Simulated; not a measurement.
# Dielectric response of Na2S (110) films, part 2 of 5

How well do thin antifluorite Na2S (110) films screen a perpendicular field?

Plane-wave DFT, PBE, built-in PAW (set soft_1); PAW set soft_1 (the session's first sound run).

So far. Step 2 (Relaxing the slab, 12 atoms, units 4): The gap is 2.27 eV, with the valence edge 4.57 eV and the conduction edge 2.29 eV under the upper vacuum level.

**3. Atoms held, 12 atoms, units 4, field 0.1 V/Å**

A sawtooth potential applies the field, turning back in the middle of the vacuum. With the dipole correction the typed value is the field outside the slab. The induced dipole is small, so the SCF threshold is tight.

File input.yaml:

```yaml
crystal:
  lattice:
    - [4.62447835, 0.0, 0.0]
    - [0.0, 6.54, 0.0]
    - [0.0, 0.0, 24.9367175234]
  atoms:
    - { symbol: S, position: [0.5, 0.5, 0.3642352192] }
    - { symbol: Na, position: [0.0, 0.7287939739, 0.3628678188] }
    - { symbol: Na, position: [0.0, 0.2712060261, 0.3628678188] }
    - { symbol: S, position: [0.0, 0.0, 0.4501685774] }
    - { symbol: Na, position: [0.5, 0.2506587121, 0.4541390104] }
    - { symbol: Na, position: [0.5, 0.7493412879, 0.4541390104] }
    - { symbol: S, position: [0.5, 0.5, 0.5498314225] }
    - { symbol: Na, position: [0.0, 0.7506587116, 0.5458609897] }
    - { symbol: Na, position: [0.0, 0.2493412884, 0.5458609897] }
    - { symbol: S, position: [0.0, 0.0, 0.6357647804] }
    - { symbol: Na, position: [0.5, 0.2287939742, 0.6371321813] }
    - { symbol: Na, position: [0.5, 0.7712060258, 0.6371321813] }
kpoints:
  mp_grid: { grid: [6, 4, 1] }
hamiltonian:
  xc: pbe
  pseudopotentials: { kind: paw, paw: { folder: soft_1 } }
scf:
  occupations: { method: fixed }
  convergence: { dr2_threshold: 1.0e-10 }
efield:
  axis: 3
  dipole_correction: true
  ramp_position: 0.97
  ramp_width: 0.06
  amplitude: 0.1
output:
  write_potential: true
  write_density: true
  volumetric_format: npy
```

Command:

```sh
> dft run input.yaml --threads 4 --pin off --max-ram 8192MiB --backend cpu --events-out ev --progress --plain --runs-dir out
```

Numbers of over 12 decimals in the logs are rounded to 6 here.

What it wrote:

```text
[...]
Crystal: 12 atoms, lattice volume = 754.188 Å³
Basis set: ecut = 420 eV, 14745 PW (Γ)
Bands: 60, of which v1, the nominal top of the filled ones, is band 48 counted from 1 (47 counted from 0)
Symmetry: 4 space group operations
k-points: 12 of 24
[...]
SCF iter   1: F=—  HF=-15516.255294 eV  |F-HF|=—  |Δ(HF+E_count)|=         —  Δρ=2.53e-2  dr2=1.53e1  ethr=3.10e-3  p=0.161 e·Å  D=3.87e-2 V/Å  ΔV_dip=-0.96 eV  dr2_dipole=2.40e-3  V_vac-E_F(+/−)=9.60/8.29 eV  ⟨swp⟩=6.0  Hψ=2689  notcnv=0  defer=117
[...]
SCF iter  13: F=-15511.131727 eV  HF=-15511.131727 eV  |F-HF|=3.82e-11  |Δ(HF+E_count)|=  3.27e-10  Δρ=9.95e-8  dr2=5.24e-11  ethr=1.00e-12  p=0.124 e·Å  D=2.98e-2 V/Å  ΔV_dip=-0.74 eV  dr2_dipole=4.52e-16  V_vac-E_F(+/−)=5.21/3.68 eV  ⟨swp⟩=21.2  Hψ=3487  notcnv=0
SCF 1 converged in 13 iterations: F = -15511.131727 eV  dr2 = 5.24e-11
[...]
SCF converged after 13 iterations
[...]
Free energy (F): -15511.131727 eV
[...]
Internal energy: -15511.131727 eV  (E = F + TS)
E sigma→0 (E₀):  -15511.131727 eV
Fermi energy:    -1.959650 eV
Dipole field:    D = 0.029820 V/Å  (p = 0.124286 e·Å, saw-weighted, corrected)
Work function:   not extracted (applied field tilts the vacuum); planar V_es + V_field profile in the machine report
[...]
--- Band table (eV; the first three rows and the last of 12) ---
  k-point 0: bands = [... 44 lower, -2.2034, -2.1987, -2.1132, -2.0361, 0.2008, 0.8300, 1.8370, 1.9740, ... 8 higher]
  k-point 1: bands = [... 44 lower, -2.2360, -2.1456, -2.0798, -2.0619, 0.6797, 1.1013, 1.9762, 2.0707, ... 8 higher]
  k-point 2: bands = [... 44 lower, -2.2477, -2.1843, -2.0898, -2.0457, 1.3291, 1.5964, 1.8568, 2.0778, ... 8 higher]
  k-point 11: bands = [... 44 lower, -2.2708, -2.1790, -2.1232, -2.0086, 1.9151, 2.1494, 2.7462, 2.7977, ... 8 higher]
```

The job ended after 18 s (4 threads of Arm Neoverse V1, shared host; peak memory 1.4 GiB; 70 s of CPU time).

In the SCF lines HF is the Harris–Foulkes energy and dr2 the Hartree energy of the density residual, in eV; the loop may stop once dr2 is under the threshold and the program's other checks hold. Hψ counts applications of the Hamiltonian.

Numbers from this step:

* gap on the k-mesh: 2.160 eV
* dipole along the normal: 0.1243 e·Å

The dipole is 0.124 e·Å, and the gap on the mesh 2.160 eV.

**4. Single point, 12 atoms, units 4, field -0.1 V/Å**

Edit input.yaml of step 3 so:

```diff
@@ -31,3 +31,3 @@
   ramp_width: 0.06
-  amplitude: 0.1
+  amplitude: -0.1
 output:
```

What it wrote:

```text
[...]
Crystal: 12 atoms, lattice volume = 754.188 Å³
Basis set: ecut = 420 eV, 14745 PW (Γ)
Bands: 60, of which v1, the nominal top of the filled ones, is band 48 counted from 1 (47 counted from 0)
Symmetry: 4 space group operations
k-points: 12 of 24
[...]
k-point 0: bands = [... 44 lower, -2.2035, -2.1987, -2.1132, -2.0361, 0.2008, 0.8300, 1.8370, 1.9740, ... 8 higher]
  k-point 1: bands = [... 44 lower, -2.2360, -2.1456, -2.0799, -2.0618, 0.6797, 1.1013, 1.9762, 2.0707, ... 8 higher]
  k-point 2: bands = [... 44 lower, -2.2477, -2.1843, -2.0897, -2.0457, 1.3291, 1.5964, 1.8569, 2.0778, ... 8 higher]
  k-point 11: bands = [... 44 lower, -2.2707, -2.1789, -2.1233, -2.0086, 1.9152, 2.1493, 2.7462, 2.7978, ... 8 higher]
[key lines of the parts left out:]
SCF converged after 13 iterations
Free energy (F): -15511.131728 eV
Fermi energy:    -1.959676 eV
Dipole field:    D = -0.029824 V/Å  (p = -0.124304 e·Å, saw-weighted, corrected)
```

Wall time 18 s (4 threads); peak memory 1.4 GiB.

The dipole is -0.124 e·Å, and the gap on the mesh 2.160 eV.

**5. Response with the atoms held, 12 atoms, units 4**

This step: plane-wave DFT, PBE, built-in PAW (set soft_1); response to a field along the normal, atoms held; PAW set soft_1.

The two fields give this film's response with the atoms held: the electronic part.

This step gave:

- equivalent conductor thickness p/(ε₀AE): 7.437 Å
- distance between the outer atoms: 6.839 Å
- thickness: 9.249 Å

Local field over the applied field, running mean. From the potentials at -0.1 and 0.1 V/Å; running mean over 2.312 Å, taken twice. The local field over applied field by z:

z (Å), local field over applied field and a bar from the least value:
```
      4.5      0.993 ##############################
      5.0      0.983 ##############################
      5.5      0.963 #############################
      6.0      0.924 ###########################
      6.5      0.858 #########################
      7.0      0.763 #####################
      7.5      0.645 ################
      8.0      0.516 ###########
      8.5      0.396 #######
      9.0      0.304 ###
      9.5      0.247 #
     10.0      0.225 
     10.5      0.232 
     11.0      0.253 #
     11.5      0.277 ##
     12.0      0.295 ###
     12.5      0.301 ###
     13.0      0.293 ###
     13.5      0.274 ##
     14.0      0.250 #
     14.5      0.230 
     15.0      0.226 
     15.5      0.252 #
     16.0      0.314 ###
     16.5      0.410 #######
     17.0      0.533 ############
     17.5      0.661 #################
     18.0      0.777 ######################
     18.5      0.868 #########################
     19.0      0.930 ############################
     19.5      0.966 #############################
     20.0      0.985 ##############################
     20.5      0.994 ##############################
```

The induced electron density oscillates, so the rows of the table below give means over windows of 1.52 Å about each position, cut where the curve ends. Its maxima inside the range that stand out by 2 % of the span (Å: e/Å³ per V/Å): 7.9: 0.00253, 11.5: -1.3e-4, 13.0: 5.4e-4, 14.4: 6.6e-4. Its minima: 10.5: -6.6e-4, 11.9: -5.4e-4, 13.4: 1.3e-4, 17.0: -0.00253.

Electrons, planar mean, per unit field. Table of induced electron density by z; means over each step:

z (Å), induced electron density (e/Å³ per V/Å) and a bar from the least value:
```
     4.92    0.00006 ################
     6.44    0.00066 ####################
     7.96    0.00200 ##############################
     9.48    0.00024 #################
    11.00   -0.00042 ############
    12.52    0.00002 ###############
    14.04    0.00043 ##################
    15.56   -0.00034 #############
    17.08   -0.00203 
    18.60   -0.00058 ###########
    20.12   -0.00005 ###############
```

By hand: between -0.1 and 0.1 V/Å the dipole changes by 0.2486 e·Å, a slope of 1.243 e·Å²/V. A perfect conductor of thickness t has p = ε₀AEt, so t = 180.95 × 1.243 / 30.244 = 7.44 Å (e/ε₀ = 180.95 V·Å, A in Å²).

The induced dipole is that of a conductor 7.44 Å thick.

**6. Relaxing in the field, 12 atoms, field 0.05 V/Å**

This step: plane-wave DFT, PBE, built-in PAW (set soft_1); PAW set soft_1.

Now the atoms may follow the field. A weak field makes forces of meV/Å to tens of meV/Å, so the force tolerance is set well below the usual one.

Edit input.yaml of step 4 so:

```diff
@@ -31,3 +31,6 @@
   ramp_width: 0.06
-  amplitude: -0.1
+  amplitude: 0.05
+relax:
+  f_tol: 0.0006
+  max_steps: 70
 output:
```

What it wrote:

```text
[...]
Crystal: 12 atoms, lattice volume = 754.188 Å³
Basis set: ecut = 420 eV, 14745 PW (Γ), exchange–correlation on 64×90×360 points (8 copies of the dense FFT grid, shifted against one another)
Bands: 60, of which v1, the nominal top of the filled ones, is band 48 counted from 1 (47 counted from 0)
Symmetry: 4 space group operations
k-points: 12 of 24
[...]
SCF iter   1: F=—  HF=-15516.249764 eV  |F-HF|=—  |Δ(HF+E_count)|=         —  Δρ=2.53e-2  dr2=1.53e1  ethr=3.10e-3  p=0.081 e·Å  D=1.93e-2 V/Å  ΔV_dip=-0.48 eV  dr2_dipole=6.01e-4  V_vac-E_F(+/−)=9.30/8.64 eV  ⟨swp⟩=6.0  Hψ=2660  notcnv=0  defer=114
[...]
SCF iter  13: F=-15511.126929 eV  HF=-15511.126929 eV  |F-HF|=2.67e-10  |Δ(HF+E_count)|=  5.44e-10  Δρ=9.75e-8  dr2=5.08e-11  ethr=1.00e-12  p=0.062 e·Å  D=1.49e-2 V/Å  ΔV_dip=-0.37 eV  dr2_dipole=5.22e-16  V_vac-E_F(+/−)=4.89/4.12 eV  ⟨swp⟩=8.5  Hψ=3538  notcnv=0
SCF 1 converged in 13 iterations: F = -15511.126929 eV  dr2 = 5.08e-11
[...]
relax step   1: F+E_penalty+E_count = -15511.12692875 eV  Δ(F+E_penalty+E_count) = +0.000e0 eV  max|allowed force component| = 2.812e-2 eV/Å  Δτ_max = 0.0000 Å  (13 SCF iters, accepted)
[...]
SCF iter   8: F=-15511.127273 eV  HF=-15511.127273 eV  |F-HF|=1.00e-10  |Δ(HF+E_count)|=  9.08e-10  Δρ=4.79e-8  dr2=1.99e-11  ethr=1.00e-12  p=0.078 e·Å  D=1.88e-2 V/Å  ΔV_dip=-0.47 eV  dr2_dipole=2.09e-12  V_vac-E_F(+/−)=4.86/4.20 eV  ⟨swp⟩=7.9  Hψ=3334  notcnv=0
SCF 2 converged in 8 iterations: F = -15511.127273 eV  dr2 = 1.99e-11
[...]
relax step   2: F+E_penalty+E_count = -15511.12727332 eV  Δ(F+E_penalty+E_count) = -3.446e-4 eV  max|allowed force component| = 4.266e-3 eV/Å  Δτ_max = 0.0067 Å  (8 SCF iters, accepted)
SCF iter   1: F=—  HF=-15511.127274 eV  |F-HF|=—  |Δ(HF+E_count)|=         —  Δρ=1.45e-5  dr2=1.05e-5  ethr=2.99e-7  p=0.078 e·Å  D=1.88e-2 V/Å  ΔV_dip=-0.47 eV  dr2_dipole=4.94e-6  V_vac-E_F(+/−)=4.86/4.20 eV  ⟨swp⟩=2.2  Hψ=1075  notcnv=0  defer=120
[...]
SCF iter   7: F=-15511.127286 eV  HF=-15511.127286 eV  |F-HF|=1.04e-10  |Δ(HF+E_count)|=  2.07e-10  Δρ=5.14e-8  dr2=2.86e-11  ethr=1.00e-12  p=0.076 e·Å  D=1.83e-2 V/Å  ΔV_dip=-0.46 eV  dr2_dipole=1.60e-13  V_vac-E_F(+/−)=4.87/4.19 eV  ⟨swp⟩=7.0  Hψ=3142  notcnv=0
SCF 3 converged in 7 iterations: F = -15511.127286 eV  dr2 = 2.86e-11
relax step   3: F+E_penalty+E_count = -15511.12728568 eV  Δ(F+E_penalty+E_count) = -1.236e-5 eV  max|allowed force component| = 6.926e-4 eV/Å  Δτ_max = 0.0011 Å  (7 SCF iters, accepted)
SCF iter   1: F=—  HF=-15511.127286 eV  |F-HF|=—  |Δ(HF+E_count)|=         —  Δρ=1.96e-6  dr2=1.69e-7  ethr=2.26e-9  p=0.076 e·Å  D=1.83e-2 V/Å  ΔV_dip=-0.46 eV  dr2_dipole=1.37e-8  V_vac-E_F(+/−)=4.87/4.19 eV  ⟨swp⟩=2.0  Hψ=1071  notcnv=0  defer=74
[...]
SCF iter   5: F=-15511.127286 eV  HF=-15511.127286 eV  |F-HF|=5.09e-11  |Δ(HF+E_count)|=  2.44e-10  Δρ=7.20e-8  dr2=4.18e-11  ethr=1.00e-12  p=0.076 e·Å  D=1.83e-2 V/Å  ΔV_dip=-0.46 eV  dr2_dipole=1.97e-13  V_vac-E_F(+/−)=4.87/4.19 eV  ⟨swp⟩=7.0  Hψ=3297  notcnv=0
SCF 4 converged in 5 iterations: F = -15511.127286 eV  dr2 = 4.18e-11
[...]
relax step   4: F+E_penalty+E_count = -15511.12728598 eV  Δ(F+E_penalty+E_count) = -2.960e-7 eV  max|allowed force component| = 1.168e-4 eV/Å  Δτ_max = 0.0002 Å  (5 SCF iters, accepted)
NSCF: frozen V_eff on 12 k-points
the band table was solved once a step of the walk had ended and its energy, with any forces and stress, was formed, with the checks that follow a solve (4434 applications of the Hamiltonian). They found nothing against the state; the energy, forces and stress were not computed again (output.eigenvalues in the input reference)
[...]
SCF converged after 5 iterations
[...]
Free energy (F): -15511.127286 eV
[...]
Internal energy: -15511.127286 eV  (E = F + TS)
E sigma→0 (E₀):  -15511.127286 eV
Fermi energy:    -2.026378 eV
Dipole field:    D = 0.018331 V/Å  (p = 0.076400 e·Å, saw-weighted, corrected)
Work function:   not extracted (applied field tilts the vacuum); planar V_es + V_field profile in the machine report
[...]
--- Forces (eV/Å), atoms counted from 1 ---
  atom   1  S      0.00000000     0.00000000    -0.00003494
  atom   2  Na     0.00000000     0.00004106     0.00001516
  atom   3  Na    -0.00000000    -0.00004106     0.00001516
  atom   4  S      0.00000000     0.00000000    -0.00008150
  atom   5  Na     0.00000000    -0.00001269     0.00004270
  atom   6  Na    -0.00000000     0.00001269     0.00004270
  atom   7  S      0.00000000     0.00000000    -0.00011681
  atom   8  Na     0.00000000    -0.00000528     0.00002509
  atom   9  Na    -0.00000000     0.00000528     0.00002509
  atom  10  S      0.00000000     0.00000000     0.00000107
  atom  11  Na     0.00000000    -0.00006822     0.00003295
  atom  12  Na    -0.00000000     0.00006822     0.00003295
  max |Σ_I F_I| component: 3.73e-7 eV/Å
--- Band table (eV; the first three rows and the last of 12) ---
  k-point 0: bands = [... 44 lower, -2.2485, -2.1415, -2.1378, -2.0992, 0.2227, 0.8216, 1.9109, 1.9708, ... 8 higher]
  k-point 1: bands = [... 44 lower, -2.1717, -2.1558, -2.1264, -2.1215, 0.7210, 1.0745, 2.0048, 2.0947, ... 8 higher]
  k-point 2: bands = [... 44 lower, -2.2018, -2.1598, -2.1513, -2.1111, 1.4428, 1.5110, 1.9396, 2.0092, ... 8 higher]
  k-point 11: bands = [... 44 lower, -2.2164, -2.1834, -2.1146, -2.0733, 2.0088, 2.0622, 2.7754, 2.7971, ... 8 higher]
--- Relaxed structure (4 steps of the walk, 4 accepted, 0 SCFs on fresh bases) ---
  F+E_penalty+E_count = -15511.12728598 eV   max|allowed force component| = 1.168e-4 eV/Å
  atoms:
    - { symbol: S, position: [0.5, 0.500000, 0.364003] }
    - { symbol: Na, position: [0, 0.728790, 0.363009] }
    - { symbol: Na, position: [0, 0.271210, 0.363009] }
    - { symbol: S, position: [0, 0, 0.450047] }
    - { symbol: Na, position: [0.5, 0.250720, 0.454170] }
    - { symbol: Na, position: [0.5, 0.749280, 0.454170] }
    - { symbol: S, position: [0.5, 0.500000, 0.549712] }
    - { symbol: Na, position: [0, 0.750596, 0.545890] }
    - { symbol: Na, position: [0, 0.249404, 0.545890] }
    - { symbol: S, position: [0, 0, 0.635538] }
    - { symbol: Na, position: [0.5, 0.228807, 0.637280] }
    - { symbol: Na, position: [0.5, 0.771193, 0.637280] }
```

It took 40 s on 4 threads; peak memory 1.3 GiB.

Relaxation path:

```csv
step,energy less that of the first step (eV),largest force component (eV/Å)
1,0.0000,0.0281
2,-0.0003,0.0043
3,-0.0004,0.0007
4,-0.0004,0.0001
```

Forces are held to the 4 operations that the run works with; a distortion that breaks them can't arise in this run.

Final coordinates:

```xyz
12
Lattice="4.6245 0.0000 0.0000 0.0000 6.5400 0.0000 0.0000 0.0000 24.9367" Properties=species:S:1:pos:R:3
S     2.3122    3.2700    9.0770
Na    0.0000    4.7663    9.0522
Na    0.0000    1.7737    9.0522
S     0.0000    0.0000   11.2227
Na    2.3122    1.6397   11.3255
Na    2.3122    4.9003   11.3255
S     2.3122    3.2700   13.7080
Na    0.0000    4.9089   13.6127
Na    0.0000    1.6311   13.6127
S     0.0000    0.0000   15.8482
Na    2.3122    1.4964   15.8917
Na    2.3122    5.0436   15.8917
```

This step gave:

| Property | Result |
| --- | --- |
| gap on the k-mesh | 2.249 eV |
| dipole along the normal | 0.07640 e·Å |

The relaxation took 4 steps and lowered the energy by 3.6e-4 eV; the largest force on the free atoms ends at 1.2e-4 eV/Å.

The dipole is 0.0764 e·Å, and the gap on the mesh 2.249 eV.

**7. Relaxing in the field, 12 atoms, field -0.05 V/Å**

The opposite sign, again from the field-free geometry; the difference of the two cancels what relaxes without a field.

Edit input.yaml of step 6 so:

```diff
@@ -31,3 +31,3 @@
   ramp_width: 0.06
-  amplitude: 0.05
+  amplitude: -0.05
 relax:
```

What it wrote:

```text
[...]
Crystal: 12 atoms, lattice volume = 754.188 Å³
Basis set: ecut = 420 eV, 14745 PW (Γ), exchange–correlation on 64×90×360 points (8 copies of the dense FFT grid, shifted against one another)
Bands: 60, of which v1, the nominal top of the filled ones, is band 48 counted from 1 (47 counted from 0)
Symmetry: 4 space group operations
k-points: 12 of 24
[...]
- { symbol: S, position: [0, 0, 0.450288] }
    - { symbol: Na, position: [0.5, 0.250596, 0.454110] }
    - { symbol: Na, position: [0.5, 0.749404, 0.454110] }
    - { symbol: S, position: [0.5, 0.500000, 0.549953] }
    - { symbol: Na, position: [0, 0.750720, 0.545830] }
    - { symbol: Na, position: [0, 0.249280, 0.545830] }
    - { symbol: S, position: [0, 0, 0.635997] }
    - { symbol: Na, position: [0.5, 0.228790, 0.636991] }
    - { symbol: Na, position: [0.5, 0.771210, 0.636991] }
[key lines of the parts left out:]
SCF converged after 5 iterations
Free energy (F): -15511.127286 eV
Fermi energy:    -2.026378 eV
Dipole field:    D = -0.018331 V/Å  (p = -0.076400 e·Å, saw-weighted, corrected)
```

It took 40 s on 4 threads; peak memory 1.3 GiB; 2.6 min of CPU time.

The steps of the relaxation:

```
step  energy less that of the first step (eV)  largest force component (eV/Å)
   1                                   0.0000                          0.0281
   2                                  -0.0003                          0.0043
   3                                  -0.0004                          0.0007
   4                                  -0.0004                          0.0001
```

Forces are held to the 4 operations that the run works with; a distortion that breaks them can't arise in this run.

The relaxation took 4 steps and lowered the energy by 3.6e-4 eV; the largest force on the free atoms ends at 1.2e-4 eV/Å.

The dipole is -0.0764 e·Å, and the gap on the mesh 2.249 eV.

**8. Response with the atoms relaxed, 12 atoms, units 4**

This step: plane-wave DFT, PBE, built-in PAW (set soft_1); response to a field along the normal, atoms relaxed; PAW set soft_1.

The two relaxed runs give the static response.

Numbers from this step:

```yaml
equivalent_conductor_thickness_p_eps_0ae: 9.142 Å
```

Local field over the applied field, running mean. From the potentials at -0.05 and 0.05 V/Å; running mean over 2.312 Å, taken twice. The local field over applied field by z:

| z (Å) | local field over applied field |
| --- | --- |
| 4.5 | 0.993 |
| 5.0 | 0.984 |
| 5.5 | 0.960 |
| 6.0 | 0.903 |
| 6.5 | 0.829 |
| 7.0 | 0.695 |
| 7.5 | 0.519 |
| 8.0 | 0.353 |
| 8.5 | 0.198 |
| 9.0 | 0.0434 |
| 9.5 | 0.0538 |
| 10.0 | 0.0525 |
| 10.5 | 0.0933 |
| 11.0 | 0.155 |
| 11.5 | 0.196 |
| 12.0 | 0.182 |
| 12.5 | 0.202 |
| 13.0 | 0.179 |
| 13.5 | 0.195 |
| 14.0 | 0.147 |
| 14.5 | 0.0852 |
| 15.0 | 0.0529 |
| 15.5 | 0.0480 |
| 16.0 | 0.0590 |
| 16.5 | 0.218 |
| 17.0 | 0.375 |
| 17.5 | 0.539 |
| 18.0 | 0.719 |
| 18.5 | 0.838 |
| 19.0 | 0.913 |
| 19.5 | 0.964 |
| 20.0 | 0.985 |
| 20.5 | 0.994 |

The induced dipole is that of a conductor 9.14 Å thick.

[end of part 2 of 5]

[Logs are printed without paths, hosts, clocks, repeated set-up lines and the standing remarks that a program may print on its own settings, such as how far it seeks lower states.]

[Hosts, paths, dates, database ids (printed as entryN), source tags and the programs' standing remarks are cut or masked in the printed files.]

[Maps of the electrostatic potential energy from the program leave out the sawtooth potential of an applied field or a dipole correction, so their vacuum need not be flat; planar profiles and work functions include it.]
